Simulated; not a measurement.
Records of electronic-structure calculations.

```
! title: NdV3: relaxing a made-up structure
! method: DFT, PBEsol, plane-wave PAW, default files, scalar-relativistic, ferromagnetic start, cell and ions relaxed at zero pressure (and 1 further level or step)
! program: unnamed code
! settings of one run: cutoff 420 eV, 7×7×7 k-mesh, Fermi-Dirac occupations, smearing width 0.05 eV, collinear spin, starting moments 3 2 2 2 μB
! cost: 2 runs, 41 s in all on 4 threads of Intel Xeon Platinum 8488C (Sapphire Rapids), shared host (the runs of this entry)
! notes: In doubt: a part-filled 4f shell, where there is one, can sit in one of many states, so energies may not be the lowest and differences between runs may mislead; derivatives with an open 4f shell can jump between states, which bears on forces and vibrations. The run is spin-polarised, with a total moment of 5.73 μB a cell (absolute 5.73). The program’s warnings: given moment on shells and lower free energy seen. The f shell may be open and has no Hubbard U, so its place in energy and the volume are uncertain. Bands cross the Fermi level, so it is a metal or semimetal at this level. Spin-orbit coupling is left out, which can matter for elements this heavy.
! space group, relaxed: Pm-3m
! conventional cell: a = 3.977, b = 3.977, c = 3.977 Å; α = 90.0°, β = 90.0°, γ = 90.0°
! volume per atom: 15.72 Å³ (guess 17.62)
! total moment: 5.73 μB in the cell of 4 atoms
CELL_PARAMETERS angstrom
3.97675 0.00000 0.00000
0.00000 3.97675 0.00000
0.00000 0.00000 3.97675
ATOMIC_POSITIONS crystal
Nd 0.00000 0.00000 0.00000
V 0.50000 0.50000 0.00000
V 0.00000 0.50000 0.50000
V 0.50000 0.00000 0.50000
```

[Logs are printed without paths, hosts, clocks, repeated set-up lines and the standing remarks that a program may print on its own settings, such as how far it seeks lower states.]

[Hosts, paths, dates, database ids (printed as entryN), source tags and the programs' standing remarks are cut or masked in the printed files.]
